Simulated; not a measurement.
# From PBEsol to G0W0: PtSSe/PtSSe (1T bilayer)

Aim: the quasiparticle gap of PtSSe/PtSSe (1T bilayer), starting from PBEsol.

Calculated with an electronic-structure code; PBEsol, then G0W0 on it, plane waves, PAW.

Most raw output is cut from this account.

## Step 1: Set-up

The cell holds 6 atoms: 2 Pt, 2 S and 2 Se. Cell: a = 3.660 Å, b = 3.660 Å, c = 43.400 Å, α = 90.0°, β = 90.0°, γ = 120.0°. Regions: layer 1 (PtSSe), 3 atoms (1 Pt, 1 S and 1 Se); layer 2 (PtSSe), 3 atoms (1 Pt, 1 S and 1 Se). Vacuum lies along c.

The start is a generated structure, not a measured one. At the settings of the band run the largest force is still 0.11 eV/Å. Spin-orbit coupling is left out unless a step names it. The Coulomb interaction is cut off across the vacuum.

## Step 2: Relaxing the structure

Gaps follow bond lengths, so the structure is brought to rest first.

This step: DFT, PBEsol-D3(BJ), plane waves, PAW; PAW set soft_1.

Contents of input.yaml:

```yaml
crystal:
  lattice:
    - [3.66, 0.0, 0.0]
    - [-1.83, 3.1696529779, 0.0]
    - [0.0, 0.0, 43.4]
  atoms:
    - { symbol: Pt, position: [0.0, 0.0, 0.4359447004] }
    - { symbol: S, position: [0.3333333333, 0.6666666667, 0.465437788] }
    - { symbol: Se, position: [0.6666666667, 0.3333333333, 0.4064516129] }
    - { symbol: Pt, position: [0.6666666667, 0.3333333333, 0.5640552996] }
    - { symbol: S, position: [0.0, 0.0, 0.534562212] }
    - { symbol: Se, position: [0.3333333333, 0.6666666667, 0.5935483871] }
  periodic: [true, true, false]
kpoints:
  mp_grid: { grid: [6, 6, 1] }
hamiltonian:
  xc: pbesol
  dispersion: d3bj
  pseudopotentials: { kind: paw, paw: { folder: soft_1 }, xc_functional: pbe }
scf:
  occupations: { method: fermi_dirac, width: 0.02 }
relax:
  f_tol: 0.01
  max_steps: 100
  cell: {}
output:
  write_density: true
  write_potential: true
  elf: true
  volumetric_format: npy
```

On the command line:

```bash
$ dft run input.yaml --threads 8 --pin off --max-ram 17510MiB --backend cpu --events-out ev --progress --plain --runs-dir out
```

Elapsed: 19 s, on 8 threads of Arm Neoverse V1, shared host; peak memory 1.1 GiB; 2.4 min of CPU time.

Step by step:

```csv
step,energy less that of the first step (eV),largest force component (eV/Å),volume (Å³)
1,0.0000,1.1599,503.48
2,-0.2539,0.3371,485.35
3,-0.3121,0.1520,480.15
4,-0.3155,0.1060,484.53
5,-0.3221,0.0270,485.67
6,-0.3222,0.0099,485.46
7*,-0.3210,0.0100,485.46
```

Relaxation steps marked * repeat the geometry before them on a plane-wave basis chosen anew for their cell, so energy and pressure can jump there.

Forces are held to the 6 operations that the run works with; a distortion that breaks them can't arise in this run.

```csv
cell as run,before,after,change
a (Å),3.660,3.594,-1.8 %
b (Å),3.660,3.594,-1.8 %
```

The atoms that moved most (Å, along periodic axes as changes of fractional coordinates times the final cell, across vacuum about the mean position):

```csv
atom,dx,dy,dz,length
Pt4,0.000,0.000,-0.408,0.408
Pt1,0.000,0.000,0.404,0.404
Se6,0.000,0.000,-0.346,0.346
Se3,0.000,0.000,0.343,0.343
S2,0.000,0.000,0.321,0.321
S5,0.000,0.000,-0.313,0.313
```

The relaxed structure:

```xyz
6
Lattice="3.5939 0.0000 0.0000 -1.7970 3.1124 0.0000 0.0000 0.0000 43.4000" Properties=species:S:1:pos:R:3
Pt    0.0000    0.0000   19.3242
S     0.0000    2.0749   20.5207
Se    1.7970    1.0375   17.9827
Pt    1.7970    1.0375   24.0720
S     0.0000    0.0000   22.8866
Se    0.0000    2.0749   25.4137
```

## Step 3: The PBEsol band structure

The cheap functional maps the bands first; the places of the edges decide which points the dearer methods must see.

This step: DFT, PBEsol, plane waves, PAW; PAW set soft_1.

The cell differs from the one that the last finished run ended in (c 43.400 → 38.100 Å).

Contents of input.yaml:

```yaml
crystal:
  lattice:
    - [3.5939179393, 0.0, 0.0]
    - [-1.7969589697, 3.1124242346, 0.0]
    - [0.0, 0.0, 38.1]
  atoms:
    - { symbol: Pt, position: [0.0, 0.0, 0.4376916655] }
    - { symbol: S, position: [0.3333333333, 0.6666666667, 0.469094015] }
    - { symbol: Se, position: [0.6666666667, 0.3333333333, 0.4024793066] }
    - { symbol: Pt, position: [0.6666666667, 0.3333333333, 0.5623057712] }
    - { symbol: S, position: [0.0, 0.0, 0.5311928772] }
    - { symbol: Se, position: [0.3333333333, 0.6666666667, 0.5975206934] }
  periodic: [true, true, false]
kpoints:
  mp_grid: { grid: [6, 6, 1] }
  band_path:
    path:
      - [0, 0, 0]
      - [0.5, 0, 0]
      - [0.3333333333333, 0.3333333333333, 0]
      - [0, 0, 0]
    npoints: 10
hamiltonian:
  xc: pbesol
  pseudopotentials: { kind: paw, paw: { folder: soft_1 }, xc_functional: pbe }
scf:
  occupations: { method: fermi_dirac, width: 0.02 }
  n_extra_bands: 6
output:
  eigenvalues: true
  forces: true
  stress: true
  write_density: true
  write_potential: true
  elf: true
  volumetric_format: npy
```

Wall time 7.8 s (8 threads); peak memory 1.4 GiB; 59 s of CPU time.

This step gave:

```
filled bands                    : 40
gap                             : 0.4874 eV
valence top at                  : k = (0.067, 0.067, 0.000)
conduction bottom at            : k = (0.267, 0.267, 0.000)
least direct gap                : 1.182 eV
cell height                     : 38.1 Å
thickness between outer atoms   : 7.431 Å
ionisation potential (top face) : 4.831 eV
electron affinity (top face)    : 4.343 eV
```

The gap is indirect, with the least direct gap 0.69 eV higher.

The electronic bands at the labelled points (eV, zero at the top of the highest nominally filled band):

```csv
point,band 37,band 38,band 39,band 40,band 41,band 42,band 43,band 44
Γ,-1.24,-0.93,-0.93,-0.39,2.08,2.08,2.43,2.43
halfway,-1.51,-1.28,-1.16,-0.81,0.49,1.31,1.56,2.03
M,-2.84,-2.72,-2.47,-2.06,1.67,1.69,1.86,2.27
halfway,-2.34,-2.13,-1.87,-1.55,1.01,1.09,1.59,1.92
K,-2.03,-1.99,-1.68,-1.46,0.55,0.85,1.21,1.78
halfway,-1.70,-1.46,-1.10,-0.68,0.73,0.99,1.16,1.76
Γ,-1.24,-0.93,-0.93,-0.39,2.08,2.08,2.43,2.43
```

Valence density in the ca plane at fractional y = 0.000, with atoms of Pt and S within 0.2 Å of it. It is the smooth field of the valence electrons, not physical close to the nuclei.

Ten steps, logarithmic in the rise over the least value, from '0' (0 e/Å³) to '9' (11 e/Å³), each cell a mean:
```
00000000000000001358998521124544432110000000
00000000000000011246775321113444432111100000
00000000000000112233443322111233333322211000
00000000000000123332222332111112344333321000
00000000000000123332222332110112344443321000
00000000000000122333333322111122333333221000
00000000000000012234554321112344332222110000
00000000000000001247887421124555432111000000
00000000000000001368998521124534432100000000
```
Columns run along c (16.0 Å, from fractional 0.24 to 0.66 of the cell), rows up along a (3.6 Å). Atoms in or near the plane, at fractional coordinates: Pt at (0.44, 0.00), S at (0.53, 0.00).

Electrostatic potential energy in the ca plane at fractional y = 0.000, with atoms of Pt and S within 0.2 Å of it. With pseudopotentials it is smooth inside the atoms' cores, unlike the true potential.

Ten even steps from '0' (-51 eV) to '9' (0 eV), each cell a mean:
```
99999999999999999999970000389997200169999999
99999999999999999999985112799999733689999999
99999999999999999999888778899999988888888999
99999999999999999998888999888999999887888889
99999999999999999998788999888999999877787789
99999999999999999998888888889999999888888899
99999999999999999999987546899999876789999999
99999999999999999999972000589998410379999999
99999999999999999999960000289997122169999999
```
Columns run along c (16.0 Å, from fractional 0.21 to 0.63 of the cell; values clipped at the 3rd and 97th percentile), rows up along a (3.6 Å). Atoms in or near the plane, at fractional coordinates: Pt at (0.44, 0.00), S at (0.53, 0.00).

## Step 4: One-shot GW

Now the one-shot GW correction: screening in the RPA, then the self-energy of the levels asked for. This step takes PAW set soft_1 files.

This step: G0W0 on PBEsol, plane waves, PAW; PAW set soft_1.

input.yaml, the sections that differ from step 3:

```yaml
kpoints:
  mp_grid: { grid: [6, 6, 1] }
scf:
  occupations: { method: fixed }
  convergence: { dr2_threshold: 1.0e-10 }
gw:
  n_empty_bands: 628
  ecut_chi: 75.0
  qp_bands: [v2, c2]
  qp_kpoints: band_edges
  screening: { model: contour_deformation }
# crystal, hamiltonian: as in step 3
# output: removed
```

Elapsed: 10 min, on 8 threads; peak memory 14 GiB.

Numbers from this step:

```yaml
bands_summed: 668
plane_waves_in_the_screening_matrix: 671
q_points_in_the_mesh: 36
g0w0_gap_on_the_mesh: 1.368 eV
k_of_the_valence_top: 0, 0.1667, 0
k_of_the_conduction_bottom: 0.3333, 0.3333, 0
starting_gap_on_the_mesh: 0.7729 eV
z_at_the_valence_top: 0.7202
z_at_the_conduction_bottom: 0.7221
least_direct_g0w0_gap_on_the_computed_points: 1.732 eV
```

The gap on the mesh goes from 0.77 eV to 1.37 eV, a correction of +0.60 eV. Between the two edge states, bare exchange in place of the xc potential would open the gap by 4.89 eV, and correlation takes back 4.30 eV. The start differs from the 0.49 eV found before because this mesh misses an edge.

Limits: finite bands, cutoff and mesh; coarse mesh for a sheet; no spin polarisation; d states lean on the start; no spin-orbit coupling. v1 is the top filled band, c1 the lowest empty one. Levels before and after the correction, in eV, zero at the valence-band top of each column:

```csv
,conduction bottom,valence top
Kohn-Sham,0.77,0.00
G0W0,1.37,0.00
```

```csv
,level,occupation,energy (eV)
Kohn-Sham,(0 0.167 0) v2,2,-0.690
Kohn-Sham,(0 0.167 0) v1,2,0.000
Kohn-Sham,(0 0.167 0) c1,0,1.187
Kohn-Sham,(0 0.167 0) c2,0,1.483
Kohn-Sham,(0.333 0.333 0) v2,2,-1.453
Kohn-Sham,(0.333 0.333 0) v1,2,-1.232
Kohn-Sham,(0.333 0.333 0) c1,0,0.773
Kohn-Sham,(0.333 0.333 0) c2,0,1.074
G0W0,(0 0.167 0) v2,2,-0.769
G0W0,(0 0.167 0) v1,2,0.000
G0W0,(0 0.167 0) c1,0,1.732
G0W0,(0 0.167 0) c2,0,2.049
G0W0,(0.333 0.333 0) v2,2,-1.551
G0W0,(0.333 0.333 0) v1,2,-1.313
G0W0,(0.333 0.333 0) c1,0,1.368
G0W0,(0.333 0.333 0) c2,0,1.662
```

How the two edges are built up, in eV (the quasiparticle level is the starting level plus Σx plus Σc less Vxc):

```csv
run,edge,start,Σx,Σc,Vxc,Z,QP
G0W0,valence top,-4.99,-19.75,1.36,-18.32,0.72,-5.06
G0W0,conduction bottom,-4.22,-16.52,-2.94,-19.99,0.72,-3.69
```

## Step 5: Spin-orbit coupling

Spin-orbit coupling can split or shift the edges; a non-collinear run measures by how much.

This step: DFT, PBEsol with spin-orbit coupling, plane waves, PAW; PAW set soft_1.

Edit input.yaml of step 4 so:

```diff
@@ -15,13 +15,23 @@
   mp_grid: { grid: [6, 6, 1] }
+  band_path:
+    path:
+      - [0.0, 0.0, 0.0]
+      - [0.5, 0.0, 0.0]
+      - [0.3333333333, 0.3333333333, 0.0]
+      - [0.0666666667, 0.0666666667, 0.0]
+      - [0.2666666667, 0.2666666667, 0.0]
+      - [0.1, 0.1, 0.0]
+    npoints: 1
 hamiltonian:
   xc: pbesol
-  pseudopotentials: { kind: paw, paw: { folder: soft_1 }, xc_functional: pbe }
+  pseudopotentials: { kind: paw_fr, paw: { folder: soft_1 }, xc_functional: pbe }
 scf:
-  occupations: { method: fixed }
-  convergence: { dr2_threshold: 1.0e-10 }
-gw:
-  n_empty_bands: 628
-  ecut_chi: 75.0
-  qp_bands: [v2, c2]
-  qp_kpoints: band_edges
-  screening: { model: contour_deformation }
+  occupations: { method: fermi_dirac, width: 0.02 }
+  n_extra_bands: 12
+magnetization:
+  noncollinear: true
+  spin_orbit: true
+output:
+  eigenvalues: true
+  forces: true
+  stress: true
```

Elapsed: 33 s, on 8 threads; peak memory 3.9 GiB.

This step gave:

- gap: 0.4521 eV
- valence top at: k = (0.067, 0.067, 0.000)
- conduction bottom at: k = (0.267, 0.267, 0.000)
- least direct gap: 1.014 eV
- cell height: 38.1 Å
- thickness between outer atoms: 7.431 Å
- ionisation potential (top face): 4.797 eV
- electron affinity (top face): 4.345 eV

The gap stands −0.04 eV against PBEsol.

With spin-orbit coupling the PBEsol gap goes from 0.487 eV to 0.452 eV, a change of −0.035 eV, read at the same corners and edge points and on the mesh. Added to the G0W0 gap, 1.368 eV, it gives 1.333 eV.

## Step 6: Results

```
PBEsol gap                 : 0.49 eV, indirect
G0W0 gap on the mesh       : 1.37 eV, from k = (0.000, 0.167, 0.000) to k = (0.333, 0.333, 0.000)
with the spin-orbit change : 1.33 eV
GW settings                : 6×6×1 mesh, 628 empty bands, screening to 75 eV, PAW set soft_1 files
known limits               : not at the basis limit; coarse mesh for a sheet; no spin polarisation; d states lean on the start
```

What this shows: The starting gap on the GW mesh lies 0.29 eV above that of the first step, which used other files or more points, so the gap over the zone is lower by roughly that much. G0W0 changes the gap by +0.60 eV, from 0.77 eV to 1.37 eV on the mesh: the valence edge shifts by −0.07 eV and the conduction edge by +0.53 eV on the run's own scale; in a sheet such absolute shifts are far from their band limit. Z is 0.72 and 0.72 at the edges, as usual for well-defined quasiparticles. The GW step took 10 min, about 79 times the 7.8 s of the PBEsol step. The run is at finite bands, cutoff and mesh; with a second rung (294 bands and 41 eV gave 1.29 eV, 668 bands and 75 eV 1.37 eV), a line in one over the bands estimates the limit at 1.43 eV on this mesh. The mesh in the plane is coarse for a sheet; gap and any exciton binding can still move on denser ones. The runs have no spin polarisation. For a closed low-spin shell that is the natural state; where a d or f shell is open it is a constraint, and the gap is then not the crystal's own. With d states at the gap, one-shot GW leans hard on its start.

[Paths, hosts, dates, memory and timing lines, banners, echoed tables and standing remarks are left out of the program output.]

[Logs are printed without paths, hosts, clocks, repeated set-up lines and the standing remarks that a program may print on its own settings, such as how far it seeks lower states.]

[Runs of the session that timed out or met a known fault of the program may be left out.]

[Cells called generated may have been cut or substituted from an entry of the Crystallography Open Database or the Materials Project.]

[Hosts, paths, dates, database ids (printed as entryN), source tags and the programs' standing remarks are cut or masked in the printed files.]
